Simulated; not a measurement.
# Simulated STM of Fe(100)-(2x1)-In, bridge site, part 2 of 4

Aim: Tersoff-Hamann images and vacuum spectra of Fe(100)-(2x1)-In, bridge site.

Plane-wave DFT, PBE, built-in PAW (the session's first sound run).

So far, work function, upper face (eV): step 2 (relaxing the slab) 4.07.

### 3. Images and spectra

This step: plane-wave DFT, PBE, built-in PAW; Tersoff-Hamann images.

In the Tersoff-Hamann model the current follows the density of the states between the Fermi level and the bias, at the tip's place. That density is a faint tail, so the mesh is dense, empty bands are added and converged tightly, and narrow windows give the spectrum.

File input.yaml:

```yaml
crystal:
  lattice:
    - [5.74, 0.0, 0.0]
    - [0.0, 2.87, 0.0]
    - [0.0, 0.0, 25.1376402983]
  atoms:
    - { symbol: Fe, position: [0.0, 0.0, 0.3381383415], spin: 2.5 }
    - { symbol: Fe, position: [0.5, 0.0, 0.3381383415], spin: 2.5 }
    - { symbol: Fe, position: [0.25, 0.5, 0.3952240498], spin: 2.5 }
    - { symbol: Fe, position: [0.75, 0.5, 0.3952240498], spin: 2.5 }
    - { symbol: Fe, position: [0.0028358777, 0.0, 0.4517294046], spin: 2.5 }
    - { symbol: Fe, position: [0.4971641223, 0.0, 0.4517294046], spin: 2.5 }
    - { symbol: Fe, position: [0.25, 0.5, 0.5098855691], spin: 2.5 }
    - { symbol: Fe, position: [0.75, 0.5, 0.5069653902], spin: 2.5 }
    - { symbol: Fe, position: [-0.014488081, 0.0, 0.5622638395], spin: 2.5 }
    - { symbol: Fe, position: [0.514488081, 0.0, 0.5622638395], spin: 2.5 }
    - { symbol: In, position: [0.25, 0.0, 0.6547015532] }
magnetization:
  spin_polarized: true
kpoints:
  mp_grid: { grid: [10, 20, 1] }
hamiltonian:
  xc: pbe
scf:
  occupations: { method: fermi_dirac, width: 0.05 }
  convergence: { dr2_threshold: 1.0e-09 }
  n_extra_bands: 23
efield:
  axis: 3
  dipole_correction: true
  ramp_position: 0.97
  ramp_width: 0.06
output:
  band_densities:
    - { e_range: [-0.05, 0] }
    - { e_range: [-0.4, 0] }
    - { e_range: [-1.2, 0] }
    - { e_range: [0, 0.05] }
    - { e_range: [0, 0.4] }
    - { e_range: [0, 1.2] }
    - { e_range: [-2.0, -1.8] }
    - { e_range: [-1.8, -1.6] }
    - { e_range: [-1.6, -1.4] }
    - { e_range: [-1.4, -1.2] }
    - { e_range: [-1.2, -1.0] }
    - { e_range: [-1.0, -0.8] }
    - { e_range: [-0.8, -0.6] }
    - { e_range: [-0.6, -0.4] }
    - { e_range: [-0.4, -0.2] }
    - { e_range: [-0.2, 0.0] }
    - { e_range: [0.0, 0.2] }
    - { e_range: [0.2, 0.4] }
    - { e_range: [0.4, 0.6] }
    - { e_range: [0.6, 0.8] }
    - { e_range: [0.8, 1.0] }
    - { e_range: [1.0, 1.2] }
    - { e_range: [1.2, 1.4] }
    - { e_range: [1.4, 1.6] }
    - { e_range: [1.6, 1.8] }
    - { e_range: [1.8, 2.0] }
  band_residual_tolerance: 0.0001
  dos: { projected: true, e_range: [-5, 4] }
  write_potential: true
  write_density: true
  volumetric_format: npy
```

On the command line:

```
$ dft run input.yaml --threads 4 --pin off --max-ram 12288MiB --backend cpu --events-out ev --progress --plain --runs-dir out
```

Numbers of over 12 decimals in the logs are rounded to 6 here.

Log:

```text
Warning: the band count 110 (scf.n_extra_bands) hosts the net moment |M| = 25.0000 μB (N_el = 173) but caps the reachable moment at 2·n_bands − N_el = 47.0000 μB, below the 119 bands that the automatic rule leaves for it — a moment growing past the seed, or the majority channel's smearing tail, pins there with fewer empty majority states than that count leaves; raise or omit scf.n_extra_bands unless the cap is intended
[...]
Crystal: 11 atoms, lattice volume = 414.112 Å³
Basis set: ecut = 420 eV, 8119 PW (Γ)
Bands: 110, of which v1, the nominal top of the filled ones, is band 87 counted from 1 (86 counted from 0)
Symmetry: 4 space group operations
k-points: 66 of 200
[...]
Starting moments: Σ|m| = 25 μB on 10 of 11 sites
[...]
SCF iter   1: F=—  HF=-50395.878318 eV  |F-HF|=—  |Δ(HF+E_count)|=         —  Δρ=4.82e-2 (↑2.85e-2 ↓4.82e-2)  dr2=5.05e1  dr2_m=4.75e0  M=26.049 μB ∫|m|=26.335 μB  β_m=1.00  ethr=3.10e-3  p=0.000 e·Å  D=2.39e-6 V/Å  ΔV_dip=-0.00 eV  dr2_dipole=3.19e0  V_vac-E_F(+/−)=7.03/7.03 eV  ⟨swp⟩=9.1  Hψ=71472  notcnv=0  defer=52
[...]
SCF iter  17: F=-50397.585154 eV  HF=-50397.585154 eV  |F-HF|=6.55e-11  |Δ(HF+E_count)|=  3.78e-10  Δρ=1.64e-7 (↑1.02e-7 ↓1.64e-7)  dr2=2.63e-10  dr2_m=1.35e-11  M=25.879 μB ∫|m|=27.288 μB  ethr=1.00e-12  p=-0.024 e·Å  D=-1.05e-2 V/Å  ΔV_dip=0.26 eV  dr2_dipole=1.04e-11  V_vac-E_F(+/−)=4.07/3.80 eV  ⟨swp⟩=13.1  Hψ=58782  notcnv=0
SCF 1 converged in 17 iterations: F = -50397.585154 eV  dr2 = 2.63e-10
[...]
NSCF: frozen V_eff on 66 k-points
efield: sawtooth ramp at fractional position 0.9700 (kept from the solve that this one continues, or follows in the run), width 0.0600; the density the first Hamiltonian is built on has a dipole p = -0.024 e·Å; the dipole correction subtracts the counter field D = -1.05e-2 V/Å, which shifts the + side's vacuum level by +0.26 eV against the − side's; the planar-averaged density in the ramp window peaks in size at 1.9e-5 e/Å³
SCF converged after 17 iterations
Magnetization: 25.8788 μB (99.4394 up, 73.5606 down)
Absolute magnetization: 27.2925 μB (∫|ρ↑−ρ↓|, with the PAW one-centre terms)
[...]
Per-site moments (μB) at R_I (Å): [(2.983673, 1.025266), (2.983673, 1.025266), (2.393920, 1.017928), (2.412370, 1.025266), (2.496112, 1.017928), (2.496112, 1.017928), (2.380957, 1.018604), (2.293019, 0.995057), (2.719132, 0.995057), (2.719132, 0.995057), (-0.035091, 1.144956)]
Free energy (F): -50397.585154 eV
[...]
Internal energy: -50397.479678 eV  (E = F + TS)
E sigma→0 (E₀):  -50397.532416 eV
Entropy (-TS):   -0.105477 eV (-9.589 meV/atom)
Fermi energy:    3.240630 eV
Dipole field:    D = -0.010477 V/Å  (p = -0.023978 e·Å, saw-weighted, corrected)
Work function:   Φ+ = 4.0681 eV   Φ− = 3.8047 eV
[...]
--- Band table (eV; the first three rows and the last of 132) ---
  k-point 0 ↑: bands = [... 83 lower, 1.7279, 1.7335, 1.8538, 1.9010, 1.9088, 1.9752, 2.0311, 2.3124, ... 19 higher]
  k-point 1 ↑: bands = [... 83 lower, 1.7512, 1.7943, 1.8631, 1.8944, 1.9780, 2.0006, 2.0431, 2.3022, ... 19 higher]
  k-point 2 ↑: bands = [... 83 lower, 1.7963, 1.8799, 1.8931, 1.9347, 1.9966, 1.9987, 2.1792, 2.2827, ... 19 higher]
  k-point 65 ↓: bands = [... 83 lower, 4.5229, 4.5773, 4.5857, 4.6650, 4.8520, 4.8581, 4.9222, 4.9816, ... 19 higher]
--- Band densities, each state counted as filled ---
  window                                       electrons  max residual (eV)  cut levels
  e_range: [-0.05, 0]                0.145000 + 0.545000             6.1e-6           0
  e_range: [-0.4, 0]                 2.385000 + 3.015000             6.1e-6           0
  e_range: [-1.2, 0]               12.375000 + 10.965000             6.1e-6           0
  e_range: [0, 0.05]                 0.150000 + 0.565000             5.9e-6           0
  e_range: [0, 0.4]                  1.040000 + 3.680000             6.3e-6           0
  e_range: [0, 1.2]                 2.815000 + 10.760000             9.1e-6           0
  e_range: [-2, -1.8]                2.230000 + 0.995000             2.6e-6           0
  e_range: [-1.8, -1.6]              2.530000 + 0.895000             2.6e-6           0
  e_range: [-1.6, -1.4]              1.995000 + 2.330000             2.6e-6           0
  e_range: [-1.4, -1.2]              3.775000 + 2.505000             2.8e-6           0
  e_range: [-1.2, -1]                3.785000 + 2.570000             2.7e-6           0
  e_range: [-1, -0.8]                3.125000 + 2.175000             2.7e-6           0
  e_range: [-0.8, -0.6]              1.775000 + 1.690000             2.7e-6           0
  e_range: [-0.6, -0.4]              1.305000 + 1.515000             2.7e-6           0
  e_range: [-0.4, -0.2]              1.560000 + 1.400000             4.6e-6           0
  e_range: [-0.2, 0]                 0.825000 + 1.615000             6.1e-6           0
  e_range: [0, 0.2]                  0.535000 + 1.835000             5.9e-6           0
  e_range: [0.2, 0.4]                0.505000 + 1.845000             6.3e-6           0
  e_range: [0.4, 0.6]                0.365000 + 1.700000             4.2e-5           0
  e_range: [0.6, 0.8]                0.495000 + 1.360000             1.8e-5           0
  e_range: [0.8, 1]                  0.440000 + 1.895000             1.0e-5           0
  e_range: [1, 1.2]                  0.475000 + 2.125000             5.4e-6           0
  e_range: [1.2, 1.4]                0.320000 + 2.285000             4.8e-6           0
  e_range: [1.4, 1.6]                0.350000 + 3.170000             4.1e-6           0
  e_range: [1.6, 1.8]                0.440000 + 2.645000             4.0e-6           0
  e_range: [1.8, 2]                  0.320000 + 4.050000             4.0e-6           0
```

The job ended after 14 min (4 threads of Arm Neoverse V1, shared host; peak memory 5.5 GiB).

Numbers from this step:

| Quantity | Value |
| --- | --- |
| energy at zero smearing | -50397.5324 eV |
| total moment | 25.88 μB |
| work function, upper face | 4.068 eV |
| work function, lower face | 3.805 eV |
| dipole along the normal | -0.02398 e·Å |
| decay constant at -0.05 V | 1.075 Å⁻¹ |
| decay constant at -0.4 V | 1.093 Å⁻¹ |
| decay constant at -1.2 V | 1.139 Å⁻¹ |
| decay constant at +0.05 V | 1.083 Å⁻¹ |
| decay constant at +0.4 V | 1.069 Å⁻¹ |
| decay constant at +1.2 V | 1.012 Å⁻¹ |
| step between the vacuum levels | 0.2634 eV |

Tip height over the top atom over a1 and a2. Constant current at the density 1.568e-04 e/Å^3, sample bias +0.4 V.

Values in Å, 12 rows by 16 columns, each cell a mean:
```
3.00 3.13 3.23 3.28 3.30 3.27 3.21 3.11 2.94 2.74 2.50 2.25 2.13 2.29 2.55 2.78
2.99 3.13 3.22 3.28 3.29 3.27 3.21 3.11 2.94 2.74 2.49 2.24 2.12 2.28 2.54 2.78
2.98 3.12 3.21 3.27 3.29 3.26 3.20 3.10 2.93 2.73 2.48 2.23 2.11 2.27 2.53 2.77
2.97 3.11 3.20 3.26 3.28 3.25 3.19 3.09 2.92 2.72 2.47 2.21 2.09 2.26 2.51 2.75
2.96 3.10 3.19 3.25 3.27 3.24 3.18 3.08 2.91 2.71 2.46 2.20 2.08 2.25 2.51 2.75
2.96 3.10 3.19 3.25 3.26 3.24 3.18 3.08 2.91 2.70 2.46 2.20 2.07 2.24 2.50 2.74
2.96 3.10 3.19 3.25 3.27 3.24 3.18 3.08 2.91 2.71 2.46 2.20 2.08 2.24 2.50 2.74
2.97 3.10 3.20 3.25 3.27 3.25 3.19 3.09 2.91 2.71 2.47 2.21 2.09 2.25 2.51 2.75
2.98 3.11 3.21 3.26 3.28 3.26 3.19 3.09 2.92 2.72 2.48 2.22 2.10 2.26 2.52 2.76
2.99 3.12 3.22 3.27 3.29 3.27 3.20 3.10 2.93 2.73 2.49 2.24 2.11 2.28 2.53 2.77
3.00 3.13 3.22 3.28 3.30 3.27 3.21 3.11 2.94 2.74 2.50 2.25 2.13 2.29 2.54 2.78
3.00 3.13 3.23 3.28 3.30 3.28 3.21 3.11 2.94 2.75 2.50 2.25 2.13 2.29 2.55 2.78
```
Columns: a1 from 0 to 0.95; rows upwards: a2 from 0 to 0.95.

Tip height over the top atom over a1 and a2. Constant current at the density 1.034e-05 e/Å^3, sample bias +1.2 V.

Ten even steps from '_' (4.68 Å) to '@' (5.18 Å):
```
**##%%@@@@@@@@@@%%##**==--..______..--==
**##%%@@@@@@@@@@%%##**==--..______..--==
**##%%@@@@@@@@@@%%##**==--..______..--==
**##%%@@@@@@@@@@%%##**==--..______..--==
**##%%@@@@@@@@@@%%##**==--..______..--==
**##%%@@@@@@@@@@%%##**==--..______..--==
**##%%@@@@@@@@@@%%##**==--..______..--==
**##%%@@@@@@@@@@%%##**==--..______..--==
**##%%@@@@@@@@@@%%##**==--..______..--==
**##%%@@@@@@@@@@%%##**==--..______..--==
**##%%@@@@@@@@@@%%##**==--..______..--==
**##%%@@@@@@@@@@%%##**==--..______..--==
**##%%@@@@@@@@@@%%##**==--..______..--==
**##%%@@@@@@@@@@%%##**==--..______..--==
**##%%@@@@@@@@@@%%##**==--..______..--==
**##%%@@@@@@@@@@%%##**==--..______..--==
**##%%@@@@@@@@@@%%##**==--..______..--==
**##%%@@@@@@@@@@%%##**==--..______..--==
**##%%@@@@@@@@@@%%##**==--..______..--==
**##%%@@@@@@@@@@%%##**==--..______..--==
```
Columns: a1 from 0 to 0.95; rows upwards: a2 from 0 to 0.95.

Tip height over the top atom over a1 and a2. Constant current at the density 1.954e-05 e/Å^3, sample bias -0.05 V, tip polarisation 0.4 along the up spin.

Ten even steps from '_' (1.87 Å) to '@' (3.33 Å):
```
##%%@@@@@@@@@@@@@@%%##**==::..__..::==**
##%%@@@@@@@@@@@@@@%%##**==::..__..::==**
##%%@@@@@@@@@@@@@@%%##**==::..__..::==**
##%%@@@@@@@@@@@@@@%%##**==::..__..::==**
##%%@@@@@@@@@@@@@@%%##**==::..__..::==**
##%%%%@@@@@@@@@@%%%%##**==::______::==**
##%%%%@@@@@@@@@@%%%%##**==::______::==**
##%%%%@@@@@@@@@@%%%%##**==::______::==**
##%%%%@@@@@@@@@@%%%%##++==::______::==++
##%%%%@@@@@@@@@@%%%%##++==::______::==++
##%%%%@@@@@@@@@@%%%%##++==::______::==++
##%%%%@@@@@@@@@@%%%%##**==::______::==**
##%%%%@@@@@@@@@@%%%%##**==::______::==**
##%%%%@@@@@@@@@@%%%%##**==::______::==**
##%%@@@@@@@@@@@@@@%%##**==::..__..::==**
##%%@@@@@@@@@@@@@@%%##**==::..__..::==**
##%%@@@@@@@@@@@@@@%%##**==::..__..::==**
##%%@@@@@@@@@@@@@@%%##**==::..__..::==**
##%%@@@@@@@@@@@@@@%%##**==::..__..::==**
##%%@@@@@@@@@@@@@@%%##**==::..__..::==**
```
Columns: a1 from 0 to 0.95; rows upwards: a2 from 0 to 0.95.

Tip height over the top atom over a1 and a2. Constant current at the density 1.744e-06 e/Å^3, sample bias -0.4 V.

Ten even steps from '_' (4.64 Å) to '@' (5.19 Å):
```
**##%%@@@@@@@@@@%%##**==--..______..--==
**##%%@@@@@@@@@@%%##**==--..______..--==
**##%%@@@@@@@@@@%%##**==--..______..--==
**##%%@@@@@@@@@@%%##**==--..______..--==
**##%%@@@@@@@@@@%%##**==--..______..--==
**##%%@@@@@@@@@@%%##**==--..______..--==
**##%%@@@@@@@@@@%%##**==--..______..--==
**##%%@@@@@@@@@@%%##**==--..______..--==
**##%%@@@@@@@@@@%%##**==--..______..--==
**##%%@@@@@@@@@@%%##**==--..______..--==
**##%%@@@@@@@@@@%%##**==--..______..--==
**##%%@@@@@@@@@@%%##**==--..______..--==
**##%%@@@@@@@@@@%%##**==--..______..--==
**##%%@@@@@@@@@@%%##**==--..______..--==
**##%%@@@@@@@@@@%%##**==--..______..--==
**##%%@@@@@@@@@@%%##**==--..______..--==
**##%%@@@@@@@@@@%%##**==--..______..--==
**##%%@@@@@@@@@@%%##**==--..______..--==
**##%%@@@@@@@@@@%%##**==--..______..--==
**##%%@@@@@@@@@@%%##**==--..______..--==
```
Columns: a1 from 0 to 0.95; rows upwards: a2 from 0 to 0.95.

Density over a1 and a2. Constant height 5 Å over the top atom, sample bias -0.05 V, tip polarisation 0.4 along the up spin.

Ten even steps from '0' (1.28 × 1e-7 e/Å³) to '9' (4.03 × 1e-7 e/Å³):
```
46789998764310000013
46789998764310000013
46789998764310000013
46789998764310000013
46789998764310000013
46789998764310000013
46789998764310000013
46789998764310000013
46789998764310000013
46789998764310000013
46789998764310000013
46789998764310000013
46789998764310000013
46789998764310000013
46789998764310000013
46789998764310000013
46789998764310000013
46789998764310000013
46789998764310000013
46789998764310000013
```
Columns: a1 from 0 to 0.95; rows upwards: a2 from 0 to 0.95.

The local density of states 4 A over the top atom by energy, zero at the Fermi level; values in e/(Å³ eV):

```tsv
energy (eV)	mean over the cell	over In (atom 11)	over Fe (atom 9)
-1.90	6.6e-6	1.3e-5	6.4e-6
-1.70	5.7e-6	1.1e-5	5.6e-6
-1.50	1.6e-5	3.0e-5	1.5e-5
-1.30	2.4e-5	4.4e-5	2.3e-5
-1.10	2.6e-5	4.4e-5	2.6e-5
-0.90	2.9e-5	5.2e-5	2.8e-5
-0.70	2.6e-5	5.0e-5	2.6e-5
-0.50	2.8e-5	5.0e-5	2.8e-5
-0.30	3.0e-5	5.0e-5	2.9e-5
-0.10	5.0e-5	8.8e-5	4.9e-5
-0.03	6.9e-5	1.2e-4	6.6e-5
0.03	4.7e-5	8.4e-5	4.5e-5
0.10	4.8e-5	8.2e-5	4.6e-5
0.30	4.7e-5	7.7e-5	4.7e-5
0.50	5.4e-5	9.1e-5	5.4e-5
0.70	7.8e-5	1.3e-4	7.7e-5
0.90	8.4e-5	1.4e-4	8.3e-5
1.10	8.9e-5	1.5e-4	8.7e-5
1.30	4.1e-5	6.9e-5	4.1e-5
1.50	6.7e-5	1.1e-4	7.0e-5
1.70	6.6e-5	1.0e-4	6.8e-5
1.90	9.1e-5	1.2e-4	9.7e-5
```

Table of spin polarisation of the vacuum states at 4 A by energy, zero at the Fermi level:

```tsv
energy (eV)	mean over the cell	over In (atom 11)	over Fe (atom 9)
-1.90	0.241	0.177	0.271
-1.70	0.487	0.414	0.459
-1.50	0.358	0.325	0.343
-1.30	0.104	0.144	0.0872
-1.10	-0.127	0.0494	-0.155
-0.90	-0.0895	-0.0590	-0.110
-0.70	-0.0776	-0.116	-0.0749
-0.50	-0.525	-0.475	-0.510
-0.30	-0.253	-0.232	-0.271
-0.10	-0.623	-0.667	-0.607
-0.03	-0.818	-0.844	-0.808
0.03	-0.506	-0.521	-0.501
0.10	-0.214	-0.277	-0.204
0.30	0.186	0.183	0.190
0.50	-0.0425	-0.0504	-0.0440
0.70	0.414	0.415	0.412
0.90	-0.410	-0.519	-0.385
1.10	0.101	0.0247	0.113
1.30	0.331	0.304	0.347
1.50	0.274	0.154	0.244
1.70	0.0878	0.170	0.0615
1.90	-0.341	-0.301	-0.365
```

States from 0 to 0.05 eV. Planar mean of the window's density against height over the top atom:

```tsv
height over the top atom (Å)	planar mean of the window's density (e/Å³)
1.50	3.7e-4
1.75	2.4e-4
2.00	1.5e-4
2.25	9.3e-5
2.50	5.6e-5
2.75	3.4e-5
3.00	2.0e-5
3.25	1.2e-5
3.50	6.9e-6
3.75	4.1e-6
4.00	2.4e-6
4.25	1.4e-6
4.50	7.9e-7
4.75	4.6e-7
5.00	2.6e-7
5.25	1.5e-7
5.50	8.7e-8
5.75	5.0e-8
6.00	2.9e-8
6.25	1.7e-8
6.50	9.8e-9
6.75	5.7e-9
7.00	3.4e-9
```

Projected DOS per atom over height of the atomic layer and energy from the Fermi level. Layers: Fe2 Fe2 Fe2 Fe2 Fe2 In from below.

Values in states/eV, 22 rows by 6 columns, each cell a mean:
```
0.22 0.26 0.27 0.25 0.25 0.73
0.24 0.30 0.30 0.30 0.26 0.81
0.26 0.58 0.52 0.59 0.38 0.70
0.54 1.46 1.22 1.53 0.93 0.77
1.27 1.88 2.04 1.92 1.46 0.59
1.52 1.57 1.46 1.49 1.07 0.48
1.59 0.97 0.75 0.78 1.16 0.79
1.31 0.46 0.69 0.47 1.27 0.73
2.05 0.49 0.68 0.49 1.50 0.77
1.04 1.05 1.08 1.27 1.39 0.79
1.01 1.67 1.47 1.78 1.15 0.66
1.66 3.06 2.88 3.05 2.00 0.68
1.74 3.29 2.87 3.30 2.13 0.60
2.17 1.80 1.42 1.35 1.91 0.43
1.76 1.12 1.34 0.97 2.13 0.43
2.65 1.42 1.39 1.47 2.43 0.38
2.24 1.07 1.41 1.17 1.54 0.25
1.76 1.33 1.93 1.62 1.68 0.32
1.49 1.21 0.76 1.09 1.13 0.31
1.14 1.00 0.97 0.93 0.93 0.29
0.59 0.79 1.06 0.80 0.50 0.31
0.24 0.41 0.46 0.42 0.25 0.33
```
Columns: height of the atomic layer (Å) from 8.5 to 16.5 (not evenly spaced); rows upwards: energy from the Fermi level (eV) from -4.97 to 3.5.

Site moment by atom:

```tsv
atom	site moment (μB)
Fe1	2.98
Fe2	2.98
Fe3	2.39
Fe4	2.41
Fe5	2.50
Fe6	2.50
Fe7	2.38
Fe8	2.29
Fe9	2.72
Fe10	2.72
In11	-0.04
```

Spin density in the ca plane at fractional y = 0.000, with atoms of Fe and In within 0.2 Å of it.

Values in e/Å³, 8 rows by 16 columns, each cell a mean:
```
0.2 1.7 0.0 0.3 1.3 0.0 0.9 1.4 0.0 0.0 0.0 0.0 0.0 0.0 0.0 0.0
0.0 0.0 0.0 0.0 0.0 0.0 0.0 0.1 0.0 0.0 0.0 0.0 0.0 0.0 0.0 0.0
0.0 0.1 0.0 0.0 0.1 0.0 0.1 0.2 0.0 0.0 0.0 0.0 0.0 0.0 0.0 0.0
0.3 2.9 0.1 0.5 2.3 0.0 1.4 2.0 0.0 0.0 0.0 0.0 0.0 0.0 0.0 0.0
0.2 1.8 0.0 0.3 1.5 0.0 0.6 0.8 0.0 0.0 0.0 0.0 0.0 0.0 0.0 0.0
0.0 0.0 0.0 0.0 0.0 0.0 0.0 0.0 0.0 0.0 0.0 0.0 0.0 0.0 0.0 0.0
0.1 0.1 0.0 0.0 0.1 0.0 0.0 0.1 0.0 0.0 0.0 0.0 0.0 0.0 0.0 0.0
0.3 3.0 0.1 0.5 2.5 0.0 1.1 1.5 0.0 0.0 0.0 0.0 0.0 0.0 0.0 0.0
```
Columns run along c (16.0 Å, from fractional 0.29 to 0.93 of the cell), rows up along a (5.7 Å). Atoms in or near the plane, at fractional coordinates: Fe at (0.34, 0.00), Fe at (0.34, 0.50), Fe at (0.45, 0.00), Fe at (0.45, 0.50), Fe at (0.56, 0.99), Fe at (0.56, 0.51), In at (0.65, 0.25).

[end of part 2 of 4]

[Logs are printed without paths, hosts, clocks, repeated set-up lines and the standing remarks that a program may print on its own settings, such as how far it seeks lower states.]

[Hosts, paths, dates, database ids (printed as entryN), source tags and the programs' standing remarks are cut or masked in the printed files.]
